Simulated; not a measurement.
## I(V) of Pd(111) / 5.0 Å / 1 layer Ir(111) / 4.5 Å / Pd(111)

How does Pd(111) / 5.0 Å / 1 layer Ir(111) / 4.5 Å / Pd(111) conduct as the bias rises, and where does the voltage fall?

Calculated with an electronic-structure code; plane-wave DFT, PBE, PAW files; density and current solved under bias between two reservoirs (Landauer), atoms on ideal sites; PAW set soft_1.

**1. The starting structure**

The cell holds 23 atoms: 22 Pd and 1 Ir. Cell: a = 2.751 Å, b = 2.751 Å, c = 68.416 Å, α = 90.0°, β = 90.0°, γ = 120.0°. It derives from Pd and Ir. Regions: left lead, 11 atoms (11 Pd); right lead, 11 atoms (11 Pd); film, 1 atom (1 Ir). Vacuum lies along c.

**2. With a voltage probe of 50 meV**

The density is solved on a 8×8 mesh with one point along the slab's normal, since vacuum closes the cell; the transmission takes a finer 16×16 mesh, because tunnelling weighs small parts of the zone. The current is taken at 300 K, and the energy step of 0.036 eV resolves that Fermi function; the density is filled with the wider smearing of 0.1 eV, which the coarser mesh needs. The outer part of each lead acts as a reservoir. The middle film gets a voltage probe: a level width of 0.05 eV and a Fermi level of its own, at which no net current enters it.

Input file input.yaml:

```yaml
crystal:
  lattice:
    - [2.7505039575, 0.0, 0.0]
    - [-1.3752519787, 2.3820063004, 0.0]
    - [0.0, 0.0, 68.4155415419]
  atoms:
    - { symbol: Pd, position: [0.0, 0.0, 0.1023159335] }
    - { symbol: Pd, position: [0.3333333333, 0.6666666667, 0.1351414732] }
    - { symbol: Pd, position: [0.6666666667, 0.3333333333, 0.167967013] }
    - { symbol: Pd, position: [0.0, 0.0, 0.2007925527] }
    - { symbol: Pd, position: [0.3333333333, 0.6666666667, 0.2336180924] }
    - { symbol: Pd, position: [0.6666666667, 0.3333333333, 0.2664436322] }
    - { symbol: Pd, position: [0.0, 0.0, 0.2992691719] }
    - { symbol: Pd, position: [0.3333333333, 0.6666666667, 0.3320947116] }
    - { symbol: Pd, position: [0.6666666667, 0.3333333333, 0.3649202514] }
    - { symbol: Pd, position: [0.0, 0.0, 0.3977457911] }
    - { symbol: Pd, position: [0.3333333333, 0.6666666667, 0.4305713308] }
    - { symbol: Ir, position: [0.6666666667, 0.3333333333, 0.5036541405] }
    - { symbol: Pd, position: [0.0, 0.0, 0.5694286692] }
    - { symbol: Pd, position: [0.3333333333, 0.6666666667, 0.6022542089] }
    - { symbol: Pd, position: [0.6666666667, 0.3333333333, 0.6350797486] }
    - { symbol: Pd, position: [0.0, 0.0, 0.6679052884] }
    - { symbol: Pd, position: [0.3333333333, 0.6666666667, 0.7007308281] }
    - { symbol: Pd, position: [0.6666666667, 0.3333333333, 0.7335563678] }
    - { symbol: Pd, position: [0.0, 0.0, 0.7663819076] }
    - { symbol: Pd, position: [0.3333333333, 0.6666666667, 0.7992074473] }
    - { symbol: Pd, position: [0.6666666667, 0.3333333333, 0.832032987] }
    - { symbol: Pd, position: [0.0, 0.0, 0.8648585268] }
    - { symbol: Pd, position: [0.3333333333, 0.6666666667, 0.8976840665] }
kpoints:
  mp_grid: { grid: [8, 8, 1] }
hamiltonian:
  xc: pbe
  pseudopotentials: { kind: paw, paw: { folder: soft_1 } }
scf:
  occupations: { method: fermi_dirac, width: 0.1 }
  max_iter: 80
output:
  current_voltage:
    leads: [[4, 5], [16, 17]]
    bias: [0.5]
    kmesh: [16, 16]
    de: 0.036
    electrode_ends: [10, 12]
    voltage_probe: { sites: [11, 11], broadening: 0.05 }
  write_potential: true
  write_density: true
  volumetric_format: npy
```

On the command line:

```
$ dft run input.yaml --threads 4 --pin off --max-ram 15360MiB --backend cpu --events-out ev --progress --plain --runs-dir out
```

Numbers of over 12 decimals in the logs are rounded to 6 here.

Output:

```text
Engine: dft, x86_64-unknown-linux-gnu
Pseudopotentials: kind: paw
Pseudopotential: Pd, paw, valence charge 18, recommended cutoff 420 eV (normal), soft_1/Pd.paw
Pseudopotential: Ir, paw, valence charge 17, recommended cutoff 420 eV (normal), soft_1/Ir.paw
Functional definition: PBE
  parameter kappa = 0.804
  parameter beta = 0.066725
  exchange = pbe_x(kappa = kappa, mu = beta*pi^2/3)
  correlation = pbe_c(beta = beta)
Crystal: 23 atoms, lattice volume = 448.239 Å³
Basis set: ecut = 420 eV, 8767 PW (Γ)
Bands: 248, of which v1, the nominal top of the filled ones, is band 207 counted from 1 (206 counted from 0)
Symmetry: 6 space group operations
Space group: P3m1 (ITA 156), of the structure as read, at distance tolerance 7.7e-5 Å
k-points: 10 of 64 (time reversal used)
Non-local potential: Pd, projectors of the file, l = 0: 2, l = 1: 2, l = 2: 2, l = 3: 1
Non-local potential: Ir, projectors of the file, l = 0: 3, l = 1: 2, l = 2: 2, l = 3: 1
PAW form: soft (Blöchl's): semilocal exchange-correlation on the pseudo side does not see the compensation charge
PAW one-centre angular grid: Pd, 590 points (default); XC on 64 Gauss nodes
PAW one-centre angular grid: Ir, 590 points (default); XC on 64 Gauss nodes
Initial wavefunctions: pseudopotential atomic-orbital guess
Functional: x = pbe(κ = 0.804, μ = 0.219515), c = pbe(β = 0.066725)
SCF iter   1: F=—  HF=-165366.101028 eV  |F-HF|=—  |Δ(HF+E_count)|=         —  Δρ=1.55e-1  dr2=9.97e2  ethr=3.10e-3  ⟨swp⟩=5.7  Hψ=8991  notcnv=0  defer=51
preconditioner: auto → LDOS  [metal: Δε(μ)=0.025 eV  Ē_g=7.386 eV  σ=0.100 eV  W_gap=0.06  n_scr=124 (ndim 8)  ℏωp=26.5 eV  f_vac=0.219  D(μ)=47.62/eV (n_scr^D=556)  β→1.0]
SCF iter   2: F=—  HF=-165366.917072 eV  |F-HF|=—  |Δ(HF+E_count)|=   8.16e-1  Δρ=1.91e-1  dr2=1.15e3  ethr=3.10e-3  ⟨swp⟩=3.0  Hψ=6491  notcnv=0  defer=164
SCF iter   3: F=—  HF=-165338.428542 eV  |F-HF|=—  |Δ(HF+E_count)|=    2.85e1  Δρ=3.07e-2  dr2=1.88e2  ethr=3.10e-3  ⟨swp⟩=2.2  Hψ=5138  notcnv=0  defer=232
SCF iter   4: F=—  HF=-165337.510815 eV  |F-HF|=—  |Δ(HF+E_count)|=   9.18e-1  Δρ=2.44e-2  dr2=2.83e0  ethr=3.10e-3  ⟨swp⟩=2.9  Hψ=4123  notcnv=0  defer=196
SCF iter   5: F=—  HF=-165336.903366 eV  |F-HF|=—  |Δ(HF+E_count)|=   6.07e-1  Δρ=8.90e-3  dr2=4.80e0  ethr=6.84e-4  ⟨swp⟩=2.0  Hψ=3702  notcnv=0  defer=196
SCF iter   6: F=—  HF=-165336.896969 eV  |F-HF|=—  |Δ(HF+E_count)|=   6.40e-3  Δρ=9.90e-3  dr2=2.23e1  ethr=6.84e-4  ⟨swp⟩=1.6  Hψ=2709  notcnv=0  defer=192  recentre
SCF iter   7: F=—  HF=-165336.874853 eV  |F-HF|=—  |Δ(HF+E_count)|=   2.21e-2  Δρ=5.60e-3  dr2=6.54e0  ethr=6.84e-4  ⟨swp⟩=1.4  Hψ=2469  notcnv=0  defer=192
SCF iter   8: F=—  HF=-165336.859273 eV  |F-HF|=—  |Δ(HF+E_count)|=   1.56e-2  Δρ=1.10e-3  dr2=2.11e-1  ethr=6.84e-4  ⟨swp⟩=1.4  Hψ=2696  notcnv=0  defer=192
SCF iter   9: F=—  HF=-165336.855791 eV  |F-HF|=—  |Δ(HF+E_count)|=   3.48e-3  Δρ=1.81e-3  dr2=6.34e-1  ethr=5.12e-5  ⟨swp⟩=2.0  Hψ=3104  notcnv=0  defer=192
SCF iter  10: F=—  HF=-165336.854550 eV  |F-HF|=—  |Δ(HF+E_count)|=   1.24e-3  Δρ=2.94e-4  dr2=1.60e-2  ethr=5.12e-5  ⟨swp⟩=1.2  Hψ=2289  notcnv=0  defer=192
SCF iter  11: F=—  HF=-165336.854321 eV  |F-HF|=—  |Δ(HF+E_count)|=   2.29e-4  Δρ=4.82e-5  dr2=2.67e-4  ethr=3.87e-6  ⟨swp⟩=1.7  Hψ=2838  notcnv=0  defer=192
SCF iter  12: F=—  HF=-165336.854340 eV  |F-HF|=—  |Δ(HF+E_count)|=   1.86e-5  Δρ=1.85e-5  dr2=1.10e-5  ethr=6.46e-8  ⟨swp⟩=1.9  Hψ=2925  notcnv=0  defer=192
SCF iter  13: F=—  HF=-165336.854665 eV  |F-HF|=—  |Δ(HF+E_count)|=   3.25e-4  Δρ=1.22e-5  dr2=4.39e-6  ethr=2.67e-9  ⟨swp⟩=2.1  Hψ=3557  notcnv=0  defer=192
SCF iter  14: F=—  HF=-165336.854665 eV  |F-HF|=—  |Δ(HF+E_count)|=   1.48e-7  Δρ=4.79e-6  dr2=5.38e-7  ethr=1.06e-9  ⟨swp⟩=1.6  Hψ=2425  notcnv=0  defer=192
SCF iter  15: F=-165336.854665 eV  HF=-165336.854665 eV  |F-HF|=6.41e-8  |Δ(HF+E_count)|=   8.03e-9  Δρ=2.56e-6  dr2=6.88e-8  ethr=2.42e-11  ⟨swp⟩=11.4  Hψ=10254  notcnv=0
SCF 1 converged in 15 iterations: F = -165336.854665 eV  dr2 = 6.88e-8
  greatest PAW one-centre occupation: 1.000 electrons in one spin orbital (limit 2), on the Ir atom at site 11 (counted from 0), in its partial waves of l = 0
bias +0 V, iteration  1: dr2 2.04e-1 eV, mean Fermi level 13.7396 eV
bias +0 V, iteration  2: dr2 4.79e-3 eV, mean Fermi level 13.7364 eV
bias +0 V, iteration  3: dr2 3.50e-3 eV, mean Fermi level 13.7419 eV
bias +0 V, iteration  4: dr2 3.48e-4 eV, mean Fermi level 13.7395 eV
bias +0 V, iteration  5: dr2 2.94e-5 eV, mean Fermi level 13.7397 eV
bias +0 V, iteration  6: dr2 5.86e-6 eV, mean Fermi level 13.7399 eV
bias +0 V, iteration  7: dr2 2.29e-6 eV, mean Fermi level 13.7398 eV
bias +0 V, iteration  8: dr2 2.16e-7 eV, mean Fermi level 13.7398 eV
bias +0 V, iteration  9: dr2 3.43e-8 eV, mean Fermi level 13.7398 eV
transmission: 117 of 1170 steps passed
transmission: 234 of 1170 steps passed
[...]
transmission: 1170 of 1170 steps passed
bias +0.5 V, iteration  1: dr2 2.57e3 eV, mean Fermi level 13.7964 eV
bias +0.5 V, iteration  2: dr2 7.34e2 eV, mean Fermi level 13.7507 eV
bias +0.5 V, iteration  3: dr2 3.25e1 eV, mean Fermi level 13.7573 eV
bias +0.5 V, iteration  4: dr2 3.86e0 eV, mean Fermi level 13.7523 eV
bias +0.5 V, iteration  5: dr2 5.26e-2 eV, mean Fermi level 13.7494 eV
bias +0.5 V, iteration  6: dr2 2.50e-2 eV, mean Fermi level 13.7496 eV
bias +0.5 V, iteration  7: dr2 9.89e-3 eV, mean Fermi level 13.7496 eV
bias +0.5 V, iteration  8: dr2 2.41e-5 eV, mean Fermi level 13.7498 eV
bias +0.5 V, iteration  9: dr2 6.81e-5 eV, mean Fermi level 13.7497 eV
bias +0.5 V, iteration 10: dr2 1.90e-5 eV, mean Fermi level 13.7497 eV
bias +0.5 V, iteration 11: dr2 3.64e-7 eV, mean Fermi level 13.7497 eV
bias +0.5 V, iteration 12: dr2 2.42e-7 eV, mean Fermi level 13.7497 eV
bias +0.5 V, iteration 13: dr2 2.08e-8 eV, mean Fermi level 13.7497 eV
transmission: 120 of 1200 steps passed
transmission: 240 of 1200 steps passed
[...]
transmission: 1200 of 1200 steps passed
bias +0.5 V, iteration  1: dr2 1.49e-1 eV, mean Fermi level 13.7482 eV
bias +0.5 V, iteration  2: dr2 7.50e-3 eV, mean Fermi level 13.7490 eV
bias +0.5 V, iteration  3: dr2 2.30e-4 eV, mean Fermi level 13.7488 eV
bias +0.5 V, iteration  4: dr2 1.89e-5 eV, mean Fermi level 13.7489 eV
bias +0.5 V, iteration  5: dr2 2.81e-6 eV, mean Fermi level 13.7488 eV
bias +0.5 V, iteration  6: dr2 9.31e-8 eV, mean Fermi level 13.7488 eV
transmission: 120 of 1200 steps passed
transmission: 240 of 1200 steps passed
[...]
transmission: 1200 of 1200 steps passed
bias +0.5 V, iteration  1: dr2 5.16e-2 eV, mean Fermi level 13.7497 eV
bias +0.5 V, iteration  2: dr2 4.15e-3 eV, mean Fermi level 13.7492 eV
bias +0.5 V, iteration  3: dr2 4.92e-5 eV, mean Fermi level 13.7493 eV
bias +0.5 V, iteration  4: dr2 8.46e-6 eV, mean Fermi level 13.7493 eV
bias +0.5 V, iteration  5: dr2 4.94e-7 eV, mean Fermi level 13.7493 eV
bias +0.5 V, iteration  6: dr2 2.60e-8 eV, mean Fermi level 13.7493 eV
transmission: 120 of 1200 steps passed
transmission: 240 of 1200 steps passed
[...]
transmission: 1200 of 1200 steps passed
WARN: The output density's exchange-correlation potential varies sharply where the density is thin. Do not read a vacuum level from v_tot or v_xc, or from such a field of the output density. On a cell that repeats whose density bears no net charge and no dipole along the vacuum's axis use v_es (v_loc + v_h of the components); under efield.dipole_correction with no amplitude use v_es + v_field, which holds any externa [...]
SCF converged after 15 iterations
Free energy (F): -165336.854665 eV
Harris-Foulkes:  -165336.854665 eV  (|F-HF|=6.41e-8)
Internal energy: -165335.353296 eV  (E = F + TS)
E sigma→0 (E₀):  -165336.103981 eV
Entropy (-TS):   -1.501369 eV (-65.277 meV/atom)
Fermi energy:    13.736733 eV
--- Per-component energies (eV) ---
  E_band       = -5656.650305
  E_kinetic    = 10408.015745
  E_local      = -630132.131415  (includes V_loc(G=0)·N_el)
  E_nonlocal   = 8347.931373
  E_hartree    = 309746.400204
  E_xc         = -3273.276443
  E_vxc        = -4104.463923  (∫ρ·V_xc dr)
  E_paw        = -93105.500804  (= ΣΔE_a)
  E_vpaw       = -9668.817345  (= ΣTr[D̂ρ^β])
  E_aug_tail   = 0.005671  (compensation charges beyond the density's cutoff)
  E_ewald      = 232673.202374
  E_smearing   = -1.501369  (= −TS)
  E_closure    = 0.000000  (closes the sum)
  Σ components = -165336.854665   (vs F -165336.854665, Δ=0.00e0)
--- Band table (eV; the first three rows and the last of 10) ---
  k-point 0: bands = [... 203 lower, 12.9923, 12.9926, 12.9926, 13.0809, 13.1302, 13.2341, 13.2341, 13.2344, ... 37 higher]
  k-point 1: bands = [... 203 lower, 12.8061, 12.8062, 12.8349, 13.0140, 13.0143, 13.0704, 13.1294, 13.2520, ... 37 higher]
  k-point 2: bands = [... 203 lower, 12.9421, 13.0660, 13.0661, 13.2081, 13.2308, 13.2754, 13.2755, 13.4949, ... 37 higher]
  k-point 9: bands = [... 203 lower, 13.6756, 13.6761, 13.6898, 13.6899, 18.5564, 18.5564, 18.6139, 18.6140, ... 37 higher]
--- Current–voltage curve ---
  leads      : [4, 5] from 7.00 to 29.46 and [16, 17] from 38.96 to 61.42 Å, reservoirs outside 21.29 and 47.12
  electrodes : end at 29.46 and 38.96 Å
  density    : 278 bands, filled at a thermal energy of 1.000e-1 eV; current at 300 K
  bias (V)   current (A)   every other point   every other energy   edges, levels   drop (V)   electrons moved   misfit (meV)   iterations
        +0      0.0000e0            0.0000e0             0.0000e0        0.0000e0     +0.000            0.00e0           25.9   9
      +0.5     7.4047e-7           5.0211e-7            7.4621e-7       6.2184e-9     +0.496           6.26e-3           26.0   25
  At 0 V the conductance is 1.1158e-6 S, 1.7030e13 S/m².
```

It took 6.1 min on 4 threads of Intel Xeon Platinum 8375C at 2.90GHz (Ice Lake), shared host; peak memory 3.2 GiB; 19 min of CPU time.

Numbers from this step:

```yaml
free_energy: -165336.8547 eV
energy_at_zero_smearing: -165336.1040 eV
fermi_energy: 13.74 eV
conductance_at_0_v: 1.70e13 S/m²
conductance_at_0_v_per_cell: 0.01440 G₀
current_at_0p5_v: 7.40e-7 A
voltage_drop_at_0p5_v: 0.4959 V
cell_area: 6.552 Å²
i_v_at_the_lowest_positive_bias_per_cell: 0.01911 G₀
```

Cell area 6.552 Å². The current through one cell, I by bias:

| bias (V) | current through one cell, I (μA) |
| --- | --- |
| 0.000 | 0 |
| 0.500 | 0.740 |

Curves for up to five of the biases; the window between the two Fermi levels is ±V/2. Transmission per spin, zone mean against energy, zero at the mean Fermi level; read off at these points:

| energy (eV) | 0 V | 0.5 V |
| --- | --- | --- |
| -0.540 | - | 0.0303 |
| -0.504 | - | 0.0336 |
| -0.468 | - | 0.0238 |
| -0.432 | - | 0.0203 |
| -0.396 | - | 0.0176 |
| -0.360 | - | 0.0174 |
| -0.324 | - | 0.0171 |
| -0.288 | 0.0215 | 0.0154 |
| -0.252 | 0.0199 | 0.0142 |
| -0.216 | 0.0174 | 0.0115 |
| -0.180 | 0.0143 | 0.0104 |
| -0.144 | 0.0110 | 0.00901 |
| -0.108 | 0.00847 | 0.00822 |
| -0.072 | 0.00735 | 0.00814 |
| -0.036 | 0.00663 | 0.00858 |
| 0.000 | 0.00684 | 0.00938 |
| 0.036 | 0.00591 | 0.0104 |
| 0.072 | 0.00630 | 0.0112 |
| 0.108 | 0.00704 | 0.0115 |
| 0.144 | 0.00814 | 0.0103 |
| 0.180 | 0.00939 | 0.00778 |
| 0.216 | 0.0104 | 0.00528 |
| 0.252 | 0.0107 | 0.00363 |
| 0.288 | 0.00945 | 0.00286 |
| 0.324 | - | 0.00250 |
| 0.360 | - | 0.00230 |
| 0.396 | - | 0.00227 |
| 0.432 | - | 0.00235 |
| 0.468 | - | 0.00253 |
| 0.504 | - | 0.00277 |
| 0.540 | - | 0.00310 |

The open channels of the leads at 0 V, zone mean by energy, zero at the Fermi level:

| energy (eV) | channels left | channels right |
| --- | --- | --- |
| -0.288 | 1.95 | 1.95 |
| -0.252 | 1.95 | 1.95 |
| -0.216 | 1.97 | 1.97 |
| -0.180 | 1.92 | 1.92 |
| -0.144 | 1.83 | 1.83 |
| -0.108 | 1.78 | 1.78 |
| -0.072 | 1.59 | 1.59 |
| -0.036 | 1.41 | 1.41 |
| 0.000 | 1.20 | 1.18 |
| 0.036 | 1.11 | 1.11 |
| 0.072 | 0.988 | 0.988 |
| 0.108 | 0.965 | 0.965 |
| 0.144 | 1.01 | 1.01 |
| 0.180 | 0.777 | 0.777 |
| 0.216 | 0.754 | 0.754 |
| 0.252 | 0.648 | 0.648 |
| 0.288 | 0.496 | 0.496 |

The Hartree potential energy less that at 0 V, planar mean, 0.5 V by z:

z (Å), Hartree potential energy less that at 0 V, planar mean, 0.5 V (eV) and a bar from the least value:
```
      0.0      0.007 ###############
      2.5      0.122 ######################
      5.0      0.234 ############################
      7.5      0.259 ##############################
     10.0      0.259 ##############################
     12.5      0.259 ##############################
     15.0      0.259 ##############################
     17.5      0.258 ##############################
     20.0      0.258 ##############################
     22.5      0.258 ##############################
     25.0      0.259 ##############################
     27.5      0.258 ##############################
     30.0      0.259 ##############################
     32.5     -0.044 ############
     35.0     -0.131 #######
     37.5     -0.217 #
     40.0     -0.236 
     42.5     -0.238 
     45.0     -0.238 
     47.5     -0.239 
     50.0     -0.239 
     52.5     -0.240 
     55.0     -0.240 
     57.5     -0.240 
     60.0     -0.241 
     62.5     -0.238 
     65.0     -0.149 ######
     67.5     -0.035 ############
```

The biased cycles converged, and the potential of a lead differs from one period to the next by at most 26 meV, within some hundredths of an eV as wanted.

By hand: at 0.5 V the transmission averages 0.00937 per spin between −V/2 and V/2, so I ≈ G0 T V = 7.748×10⁻⁵ S × 0.00937 × 0.5 V = 3.6e-7 A, against 7.4e-7 A from the program's sum. The listed transmission is the coherent part alone; the rest of the current passes by way of the voltage probe.

(Part 1 of 2 ends here.)

[Logs are printed without paths, hosts, clocks, repeated set-up lines and the standing remarks that a program may print on its own settings, such as how far it seeks lower states.]

[Hosts, paths, dates, database ids (printed as entryN), source tags and the programs' standing remarks are cut or masked in the printed files.]
